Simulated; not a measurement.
# SnH2 (model cell, started as CdI2 type): phonon inputs changed

Which inputs matter for the phonons of SnH2 (model cell, started as CdI2 type), and which break the run?

Calculated with an electronic-structure code; DFT PBEsol, scalar-relativistic, plane waves, PAW.

The structure was built from a prototype and need not be the compound's stable phase.

### Step 1. The starting structure

It takes space group P-3m1 (No. 164, trigonal). The conventional cell has a = 3.597 Å, b = 3.597 Å, c = 3.141 Å, α = 90.00°, β = 90.00°, γ = 120.00°. Nearest to Sn lie 6 H at 2.19 Å. H has 3 Sn at 2.19 Å nearest. Farther neighbours are not listed.

### Step 2. Zone-centre response

The cell comes from relaxations at this level that are not shown. The zone centre comes first: it holds the modes that light can see, as far as symmetry allows. No field response is asked, since the mesh shows no gap.

Contents of input.yaml:

```yaml
crystal:
  lattice:
    - [3.5965558943, 0.0, 0.0]
    - [-1.7982779471, 3.1147087706, 0.0]
    - [0.0, 0.0, 3.1406510309]
  atoms:
    - { symbol: Sn, position: [0.0, 0.0, 0.0] }
    - { symbol: H, position: [0.3333333333, 0.6666666667, 0.219013677] }
    - { symbol: H, position: [0.6666666667, 0.3333333333, 0.780986323] }
kpoints:
  mp_grid: { grid: [15, 15, 16] }
hamiltonian:
  xc: pbesol
scf:
  occupations: { method: methfessel_paxton, width: 0.2 }
output:
  eigenvalues: true
phonons:
  method: dfpt
```

Started as:

```sh
dft run input.yaml --threads 4 --pin off --max-ram 7168MiB --backend cpu --events-out ev --progress --plain --runs-dir out
```

Numbers of over 12 decimals in the logs are rounded to 6 here.

Log:

```text
Engine: dft, aarch64-unknown-linux-gnu
Pseudopotentials: kind: paw
Pseudopotential: Sn, paw, valence charge 14, recommended cutoff 420 eV (normal), Sn.paw
Pseudopotential: H, paw, valence charge 1, recommended cutoff 420 eV (normal), H.paw
Functional definition: PBEsol
  exchange = pbesol_x
  correlation = pbesol_c
Crystal: 3 atoms, lattice volume = 35.182 Å³
Basis set: ecut = 420 eV, 659 PW (Γ), exchange–correlation on 50×50×48 points (8 copies of the dense FFT grid, shifted against one another)
Bands: 12, of which v1, the nominal top of the filled ones, is band 8 counted from 1 (7 counted from 0)
Symmetry: 12 space group operations
k-points: 968 of 3600 (irreducible under 2 space group operations, time reversal used)
Non-local potential: Sn, projectors of the file, l = 0: 2, l = 1: 2, l = 2: 2, l = 3: 2
Non-local potential: H, projectors of the file, l = 0: 2, l = 1: 1
PAW form: soft (Blöchl's): semilocal exchange-correlation on the pseudo side does not see the compensation charge
PAW frozen core: Sn, regenerated for the run's functional, and the local potential with it (the file was generated under x = pbe(κ = 0.804, μ = 0.219515), c = pbe(β = 0.066725))
PAW one-centre angular grid: Sn, 590 points (default); XC on 64 Gauss nodes
PAW one-centre angular grid: H, 110 points (default); XC on 64 Gauss nodes
Initial density: superposition of atomic densities (neutral atoms: chi_scale 0, normalization atom), corrected by the library's trained network
Initial wavefunctions: pseudopotential atomic-orbital guess
Functional: x = pbesol(κ = 0.804, μ = 0.123457), c = pbesol(β = 0.046)
SCF iter   1: F=—  HF=-5979.805763 eV  |F-HF|=—  |Δ(HF+E_count)|=         —  Δρ=7.45e-3  dr2=1.64e-2  ethr=1.77e-3  ⟨swp⟩=4.9  Hψ=61258  notcnv=0
preconditioner: auto → none  [metal: Δε(μ)=0.041 eV  Ē_g=20.446 eV  σ=0.200 eV  W_gap=0.17  n_scr=8 (ndim 8)  ℏωp=25.0 eV  f_vac=0.000  D(μ)=0.42/eV (n_scr^D=0)  sad-step TF]
SCF iter   2: F=—  HF=-5979.800511 eV  |F-HF|=—  |Δ(HF+E_count)|=   5.25e-3  S|Δr|=    0.00e0  Δρ=3.87e-3  dr2=5.03e-3  ethr=1.02e-4  ⟨swp⟩=1.2  Hψ=19781  notcnv=0
SCF iter   3: F=—  HF=-5979.798636 eV  |F-HF|=—  |Δ(HF+E_count)|=   1.88e-3  S|Δr|=    0.00e0  Δρ=4.86e-4  dr2=3.82e-5  ethr=3.15e-5  ⟨swp⟩=2.8  Hψ=18420  notcnv=0
SCF iter   4: F=—  HF=-5979.798636 eV  |F-HF|=—  |Δ(HF+E_count)|=   7.57e-8  S|Δr|=    0.00e0  Δρ=2.72e-4  dr2=2.52e-5  ethr=2.39e-7  ⟨swp⟩=2.0  Hψ=19341  notcnv=0
SCF iter   5: F=—  HF=-5979.798620 eV  |F-HF|=—  |Δ(HF+E_count)|=   1.55e-5  S|Δr|=    0.00e0  Δρ=3.47e-5  dr2=3.60e-7  ethr=1.57e-7  ⟨swp⟩=2.0  Hψ=19087  notcnv=0
SCF iter   6: F=—  HF=-5979.798620 eV  |F-HF|=—  |Δ(HF+E_count)|=   1.47e-7  S|Δr|=    0.00e0  Δρ=1.12e-5  dr2=2.85e-8  ethr=2.25e-9  ⟨swp⟩=2.0  Hψ=19257  notcnv=0
SCF iter   7: F=—  HF=-5979.798620 eV  |F-HF|=—  |Δ(HF+E_count)|=   1.69e-8  S|Δr|=    0.00e0  Δρ=2.21e-6  dr2=1.18e-9  ethr=1.78e-10  ⟨swp⟩=2.1  Hψ=17686  notcnv=0
SCF iter   8: F=-5979.798620 eV  HF=-5979.798620 eV  |F-HF|=0.00e0  |Δ(HF+E_count)|=  6.75e-10  S|Δr|=    0.00e0  Δρ=1.47e-7  dr2=3.19e-12  ethr=1.00e-12  ⟨swp⟩=5.1  Hψ=56117  notcnv=0
SCF 1 converged in 8 iterations: F = -5979.798620 eV  dr2 = 3.19e-12
  greatest PAW one-centre occupation: 0.992 electrons in one spin orbital (limit 2), on the Sn atom at site 0 (counted from 0), in its partial waves of l = 2
DFPT response loops at Γ: preconditioner auto → Kerker (q_TF=auto, 2.393 Å⁻¹) (partly filled bands, converged f_vac=0.000); β = 1.00, the filter's whole step (`scf.mixing.beta` (0.50) is not read by the response loops under this deck's `scf.mixing.preconditioner`; to damp them name `kerker` or `kerker_dos`, under which they read `scf.mixing.beta`, and type it under 1.00, their step now; both keys bind the ground state too); Broyden in place of MSR1
SCF converged after 8 iterations
Stability not checked: this state was not tested for a lower state beside it, because cold or Methfessel-Paxton smearing, or corrected tetrahedra, fill the levels in a way that the test cannot read (fill_not_monotonic; see scf.lower_state_search)
Free energy (F): -5979.798620 eV
Harris-Foulkes:  -5979.798620 eV  (|F-HF|=0.00e0)
Internal energy: -5979.798292 eV  (E = F + TS)
E sigma→0 (E₀):  -5979.798538 eV
Entropy (-TS):   -0.000328 eV (-0.109 meV/atom)
Fermi energy:    8.289051 eV
Step filling:    the computed levels leave a gap of 0.0032 eV = 0.0 smearing widths at the electron count; against every level under it full and every level over it empty, smearing changes F+E_penalty+E_count by -0.329 meV and its σ→0 estimate by -0.247 meV
--- Per-component energies (eV) ---
  E_band       = -109.298357
  E_kinetic    = 212.322686
  E_local      = -957.600477  (includes V_loc(G=0)·N_el)
  E_nonlocal   = -28.051175
  E_hartree    = 568.912312
  E_xc         = -396.830852
  E_vxc        = -119.731393  (∫ρ·V_xc dr)
  E_paw        = -4064.961152  (= ΣΔE_a)
  E_vpaw       = -354.060427  (= ΣTr[D̂ρ^β])
  E_aug_tail   = -0.002145  (compensation charges beyond the density's cutoff)
  E_ewald      = -1313.872329
  E_core_change = 0.284840  (= ΣΔE_core)
  E_smearing   = -0.000328  (= −TS)
  E_closure    = 0.000000  (closes the sum)
  Σ components = -5979.798620   (vs F -5979.798620, Δ=0.00e0)
--- Band table (eV; the first three rows and the last of 968) ---
  k-point 0: bands = [... 4 lower, -12.9443, -3.2824, 7.5550, 11.8186, 12.2061, 12.2061, 14.6591, 16.1721]
  k-point 1: bands = [... 4 lower, -12.9477, -3.2266, 7.4214, 11.8319, 12.2678, 12.2678, 13.8579, 16.5515]
  k-point 2: bands = [... 4 lower, -12.9572, -3.0595, 7.0040, 11.8402, 12.4498, 12.4498, 12.9677, 16.6984]
  k-point 967: bands = [... 4 lower, -12.9598, -0.6368, 3.6455, 4.7946, 12.2186, 14.9200, 15.9457, 18.4466]
--- Phonons (Γ-DFPT): 4 representative perturbations + reference, on 968 of 3600 k-points (Σ response iterations 13) ---
  k mesh reduced under 2 symmetry operations, with k and −k counted as one. Each operation leaves every solved perturbation unchanged. A smaller set is not used because it would not reduce the number of displacements times k-points to solve
  ASR residual: 2.560e-4 → 0.000e0 eV/Å²; symmetrization residual: 1.095e-6 eV/Å²
  ASR residual per site (eV/Å²): 2.56e-4 3.95e-5 3.95e-5
  Γ frequencies (cm⁻¹): -280.57 -280.57 0.00 0.00 0.00 454.36 780.91 815.16 815.16
  non-analytic LO–TO correction: not included (Born effective charges unavailable; polar crystals: no LO–TO splitting at Γ)
```

The job ended after 35 s (4 threads of Arm Neoverse V2, shared host; peak memory 1.4 GiB; 2.2 min of CPU time).

Reading the cycles: dr2 is the Hartree energy of the density residual (eV), the measure of convergence; HF is the Harris–Foulkes estimate of the energy, which meets the free energy F at convergence.

This step gave:

```yaml
volume_per_atom: 11.73 Å³
gap_on_the_k_mesh: 0 eV
sum_rule_residual_before_enforcement: 2.56e-4 eV/Å²
point_group: -3m
highest_optical_mode_at_the_zone_centre_no_lo_to_term: 815.2 cm⁻¹
lowest_optical_zone_centre_mode: -280.6 cm⁻¹
```

Patterns of degenerate modes are one choice out of their space. Modes at Γ, with each element's share of the kinetic energy (negative means imaginary):

```tsv
mode	frequency (cm⁻¹)	symmetry	Sn %	H %
1	-280.6	Eu	2	98
2	-280.6	Eu	2	98
3	0.0	acoustic	98	2
4	0.0	acoustic	98	2
5	0.0	acoustic	98	2
6	454.4	A2u	2	98
7	780.9	A1g	0	100
8	815.2	Eg	0	100
9	815.2	Eg	0	100
```

Displacements in mode 2 (-280.6 cm⁻¹), the largest set to 1:
```
Sn1  0.00 -0.02  0.00
H2   0.00  1.00  0.00
H3   0.00  1.00  0.00
```

Displacements in mode 8 (815.2 cm⁻¹), the largest set to 1:
```
Sn1  0.00  0.00  0.00
H2   1.00  0.13  0.00
H3  -1.00 -0.13  0.00
```

Before it was imposed, the acoustic sum rule was missed by 2.6e-4 eV/Å². Small misses are needed for a sound result but don't prove that mesh and cutoff are converged. The lowest optical mode is imaginary, 280.6i cm⁻¹, so the energy falls along it.

### Step 3. Response at finite wavevector

Stability and thermal properties need the whole zone. Linear response on a 3×3×4 q mesh gives force constants as far as a supercell of that size would.

input.yaml: that of step 2 with these lines changed.

```diff
@@ -19 +19,9 @@
   method: dfpt
+  qmesh: [3, 3, 4]
+  temperatures: { t_max: 1000, t_step: 50 }
+  qpath:
+    path:
+      - [[0.0, 0.0, 0.0], [0.5, 0.0, 0.0], [0.33333333, 0.33333333, 0.0], [0.0, 0.0, 0.0], [0.0, 0.0, 0.5], [0.5, 0.0, 0.5], [0.33333333, 0.33333333, 0.5], [0.0, 0.0, 0.5]]
+      - [[0.5, 0.0, 0.5], [0.5, 0.0, 0.0]]
+      - [[0.33333333, 0.33333333, 0.5], [0.33333333, 0.33333333, 0.0]]
+    npoints: 10
```

Log:

```text
Warning: phonons: the dynamical matrix that this run interpolates holds no multipole term above the dipole-dipole one, and a site of this crystal is no centre of inversion, so its interpolated transverse optical and acoustic branches and sound speeds can stay off near Gamma, and the density of states and the thermodynamics with them. What a run solves at a wave vector of phonons.qpoints, Gamma apart, where the deck admits one, is free of this, and under fd what a larger phonons.supercell samples
[...]
Crystal: 3 atoms, lattice volume = 35.182 Å³
Basis set: ecut = 420 eV, 659 PW (Γ), exchange–correlation on 50×50×48 points (8 copies of the dense FFT grid, shifted against one another)
Bands: 12, of which v1, the nominal top of the filled ones, is band 8 counted from 1 (7 counted from 0)
Symmetry: 12 space group operations
k-points: 376 of 3600
[...]
SCF iter   1: F=—  HF=-5979.805767 eV  |F-HF|=—  |Δ(HF+E_count)|=         —  Δρ=7.45e-3  dr2=1.64e-2  ethr=1.77e-3  ⟨swp⟩=4.9  Hψ=23819  notcnv=0
[...]
SCF iter   8: F=-5979.798620 eV  HF=-5979.798620 eV  |F-HF|=1.82e-12  |Δ(HF+E_count)|=  6.30e-10  S|Δr|=    0.00e0  Δρ=1.37e-7  dr2=2.77e-12  ethr=1.00e-12  ⟨swp⟩=5.2  Hψ=21824  notcnv=0
SCF 1 converged in 8 iterations: F = -5979.798620 eV  dr2 = 2.77e-12
[...]
iter 1 solved again at ethr=1.36e-7 eV; its pass at ethr=3.10e-3 eV (dr2=2.17e-5 eV) is discarded
SCF iter   1: F=—  HF=-5979.798620 eV  |F-HF|=—  |Δ(HF+E_count)|=         —  Δρ=4.33e-7  dr2=8.88e-11  ethr=1.36e-7  ⟨swp⟩=2.9  Hψ=35371  notcnv=0
eigensolver tolerance schedule: the retry pair's looser diagonalisation over-reported the residual by 244275.05 of it (diagonalisation noise at an unbounded share of the residual, at the tolerance the schedule requests for it); recorded, not acted on — ethr = c·dr2/N_el stays at c = 1.0e-1
[...]
SCF iter   2: F=—  HF=-5979.798620 eV  |F-HF|=—  |Δ(HF+E_count)|=   2.50e-8  S|Δr|=    0.00e0  Δρ=4.25e-7  dr2=7.58e-11  ethr=1.00e-12  ⟨swp⟩=3.5  Hψ=10696  notcnv=0
[...]
SCF iter   4: F=-5979.798620 eV  HF=-5979.798620 eV  |F-HF|=9.09e-13  |Δ(HF+E_count)|=  1.18e-11  S|Δr|=    0.00e0  Δρ=5.36e-8  dr2=1.06e-12  ethr=1.00e-12  ⟨swp⟩=3.1  Hψ=13729  notcnv=0
SCF 2 converged in 4 iterations: F = -5979.798620 eV  dr2 = 1.06e-12
phonons: the bands overlap, so this run is a metal and interpolates without the dipole-dipole term. If the crystal is really an insulator or semiconductor, its LO-TO splitting is missing
NSCF: frozen V_eff on 376 k-points
WARN: eigensolver did not converge in 5 slots of this pass, the one above among them; of largest residual over every band (k=8): 1 band(s) unlocked (lowest unlocked band 11, counted from 0; max residual 3.19e-4 eV among the unlocked bands, 3.19e-4 eV over every band); of lowest unlocked band (k=7): band 11
[...]
DFPT response loops at q = (0, 0, 0) (fractional): preconditioner auto → Kerker (q_TF=auto, 2.393 Å⁻¹) (partly filled bands, converged f_vac=0.000); β = 1.00, the filter's whole step (`scf.mixing.beta` (0.50) is not read by the response loops under this deck's `scf.mixing.preconditioner`; to damp them name `kerker` or `kerker_dos`, under which they read `scf.mixing.beta`, and type it under 1.00, their step now; both keys bind the ground state too); Broyden in place of MSR1
[...]
SCF converged after 8 iterations
[...]
Free energy (F): -5979.798620 eV
[...]
Internal energy: -5979.798292 eV  (E = F + TS)
E sigma→0 (E₀):  -5979.798538 eV
Entropy (-TS):   -0.000328 eV (-0.109 meV/atom)
Fermi energy:    8.289051 eV
[...]
--- Band table (eV; the first three rows and the last of 376) ---
  k-point 0: bands = [... 4 lower, -12.9443, -3.2824, 7.5550, 11.8186, 12.2061, 12.2061, 14.6591, 16.1721]
  k-point 1: bands = [... 4 lower, -12.9477, -3.2266, 7.4214, 11.8319, 12.2678, 12.2678, 13.8579, 16.5515]
  k-point 2: bands = [... 4 lower, -12.9572, -3.0595, 7.0040, 11.8402, 12.4498, 12.4498, 12.9677, 16.6984]
  k-point 375: bands = [... 4 lower, -12.8666, 4.1874, 4.1874, 4.2354, 6.7005, 10.1335, 10.1335, 19.9103]
--- Phonons (Γ-DFPT): 4 representative perturbations + reference (Σ response iterations 13) ---
  ASR residual: 2.372e-4 → 0.000e0 eV/Å²; symmetrization residual: 2.972e-7 eV/Å²
  ASR residual per site (eV/Å²): 2.37e-4 3.72e-5 3.72e-5
  Γ frequencies (cm⁻¹): -280.57 -280.57 0.00 0.00 0.00 454.36 780.91 815.16 815.16
--- Phonons (arbitrary-q DFPT): 10 irreducible q on the 3×3×4 mesh ---
  q = [0.0000, 0.0000, 0.0000] (star 1, of the zone-centre solve; hermiticity 3.95e-7, symmetrization 2.06e-10): -280.57 -280.57 -0.00 0.00 0.00 454.36 780.91 815.16 815.16
  q = [0.0000, 0.0000, 0.2500] (star 2, 4 solved perturbations in 5312 linear systems a pass and spin channel, the states on 1920 of 3600 k-point pairs; hermiticity 1.37e-7, symmetrization 4.61e-9): -106.88 -106.88 76.03 117.49 117.49 564.43 775.29 780.35 780.35
[...]
q = [0.0000, 0.3333, 0.0000] (star 6, 6 solved perturbations on 1920 of 3600 k-point pairs; hermiticity 6.54e-8, symmetrization 2.65e-10): 23.69 25.71 128.12 435.23 458.24 504.01 650.81 790.73 801.76
[...]
sum rule: each row above includes the acoustic sum rule's correction from the zone centre's row sums; it moved no ω² by more than (3.17 cm⁻¹)²
  mesh force constants: q→R imaginary residual 0.00e0; ASR residual 2.372e-4 → 0.000e0 eV/Å²; symmetrization residual 2.220e-15 eV/Å²
  interpolated dispersion: 93 rows × 9 modes
  density of states and harmonic sums: on the 21×21×20 q-mesh, interpolated from the force constants of a 3×3×4 supercell (no non-analytic term)
  largest difference from the sums on the solved wave vectors: F 4.25e-2 eV, S 5.44e-5 and C_V 1.44e-5 eV/K
  zero-point energy: 0.226461 eV/cell   skipped modes (ω ≤ 0): 801, of them read as no rigid motion or as one in doubt: 798 (8.866e-1 modes/cell left out, lowest -580.59 cm⁻¹)   left out of the sums: 9.86e-2 of the cell's modes: C_V's classical limit lies that fraction below 3 k_B per atom; for a crystal, a wire or a layer, F and S can be off by more, and a phonons.interpolated_qmesh denser along its periods is the remedy for the sampling
```

It took 9.6 min on 4 threads; peak memory 3.6 GiB.

Numbers from this step:

```
sum-rule residual before enforcement                    : 2.37e-4 eV/Å²
lowest frequency on the path                            : -580.6 cm⁻¹
highest frequency on the path or at a solved wavevector : 856.4 cm⁻¹
lowest mode on the q mesh (acoustic modes at Γ apart)   : -580.6 cm⁻¹
```

Frequencies (cm⁻¹) solved at each irreducible wavevector; negative means imaginary. Frequencies by wavevector, by row:

```tsv
q in reciprocal lattice units	star	mode 1	mode 2	mode 3	mode 4	mode 5	mode 6	mode 7	mode 8	mode 9
0 0 0	1	-280.6	-280.6	0	0	0	454.4	780.9	815.2	815.2
0 0 0.25	2	-106.9	-106.9	76	117.5	117.5	564.4	775.3	780.4	780.4
0 0 -0.5	1	-61.2	-61.2	120.8	314.3	314.3	681	762.1	796.9	796.9
0 0.3333 0	6	23.7	25.7	128.1	435.2	458.2	504	650.8	790.7	801.8
0 0.3333 0.25	6	-23.6	69.3	112.1	337.4	504	555.3	677	779.8	791
0 0.3333 -0.5	6	-36.4	92.8	123.4	450.6	490.8	547.2	712.1	744.5	802.3
0 0.3333 -0.25	6	-20.6	57.4	125.7	317.6	518.3	550.7	694.1	754.7	783.3
0.3333 0.3333 0	2	-580.6	14.1	110.4	110.4	481.5	481.5	693.9	719.5	719.5
0.3333 0.3333 0.25	4	-215.1	97.9	97.9	102.3	414.6	414.6	670.6	741.1	741.1
0.3333 0.3333 -0.5	2	-54	74.4	74.4	311.5	339.1	339.1	667.5	753.6	753.6
```

Symmetry leaves 10 wavevectors to solve. The lowest mode among them, the acoustic zeros apart, lies at q = (0.333, 0.333, 0) and is imaginary, 580.6i cm⁻¹, so the energy falls along it.

### Step 4. Test: finite displacements in the unit cell alone

The change under test: finite displacements in the unit cell alone. Against the base run the input also has a cap on SCF iterations.

input.yaml, the sections that differ from step 3:

```yaml
scf:
  occupations: { method: methfessel_paxton, width: 0.2 }
  max_iter: 80
phonons:
  method: fd
# crystal, kpoints, hamiltonian, output: as in step 3
```

Log:

```text
Error: invalid value for `phonons.supercell`: required by the finite-displacement method on a deck with neither qmesh nor qpoints — the diagonal repeat sets the real-space truncation of the force constants; set supercell: [n1, n2, n3], or qmesh: [n1, n2, n3] to solve the wavevectors of that mesh each in its own smallest supercell, or method: dfpt for the supercell-free response
```

The job ended after 0.02 s (4 threads; peak memory 0.031 GiB).

The program refused the input before any cycle.

The program's message: “Error: invalid value for `phonons.supercell`: required by the finite-displacement method on a deck with neither qmesh nor qpoints — the diagonal repeat sets the real-space truncation of the force cons …”

The fault put into the input: finite displacements without a supercell.

(Continued in part 2 of 2.)

[Logs are printed without paths, hosts, clocks, repeated set-up lines and the standing remarks that a program may print on its own settings, such as how far it seeks lower states.]

[Hosts, paths, dates, database ids (printed as entryN), source tags and the programs' standing remarks are cut or masked in the printed files.]
